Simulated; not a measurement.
In2O2 monolayer in a perpendicular field. The cell holds 4 atoms: 2 O and 2 In. Its edges and angles: a = 3.429 Å, b = 3.429 Å, c = 22.435 Å, α = 90.0°, β = 90.0°, γ = 120.0°. Vacuum lies along c. The calculation used plane-wave DFT, PBE-D3(BJ), built-in PAW (and 9 further levels or steps), with cutoff 420 eV, 18×18×1 k-mesh, smearing width 0.05 eV, 1 layers, stack In2O2 monolayer in one of its runs. The gap without field is 0.438 eV and the ionisation energy, upper face is 6.50 eV. The electron affinity, upper face is 6.06 eV, the equivalent conductor thickness, atoms held is 5.52 Å and the equivalent conductor thickness, LDA is 5.53 Å. The equivalent conductor thickness, PBE is 5.53 Å and the equivalent conductor thickness, r2SCAN is 5.42 Å. The equivalent conductor thickness, HSE06 is 5.32 Å. It took 17 runs, 28 min in all on 2 threads of Arm Neoverse N1, shared host (the runs of this entry). The induced dipole equals that of a perfect conductor 5.52 Å thick, while the outer atoms lie 4.44 Å apart; an out-of-plane ε follows only once a thickness t is chosen, by 1 − 1/ε = 5.52 Å / t. The gap stays within 0.01 eV of 0.44 eV over the fields run, up to 0.3 V/Å in size. The program's warnings: xc potential rough in thin density. Across the functionals the thickness runs from 5.32 to 5.53 Å; those runs use a coarser k-mesh, so they are to be compared with each other. Semilocal functionals give gaps that are too small, and excitons are not included. Spin-orbit coupling is left out, which matters for the bands of elements this heavy.

```xyz
4
Lattice="3.4290 0.0000 0.0000 -1.7145 2.9696 0.0000 0.0000 0.0000 22.4353" Properties=species:S:1:pos:R:3
O     0.0000    1.9797    9.0000
In    0.0000    0.0000    9.7984
In    0.0000    0.0000   12.6369
O     0.0000    1.9797   13.4353
```

[Logs are printed without paths, hosts, clocks, repeated set-up lines and the standing remarks that a program may print on its own settings, such as how far it seeks lower states.]

[Hosts, paths, dates, database ids (printed as entryN), source tags and the programs' standing remarks are cut or masked in the printed files.]

[Maps of the electrostatic potential energy from the program leave out the sawtooth potential of an applied field or a dipole correction, so their vacuum need not be flat; planar profiles and work functions include it.]
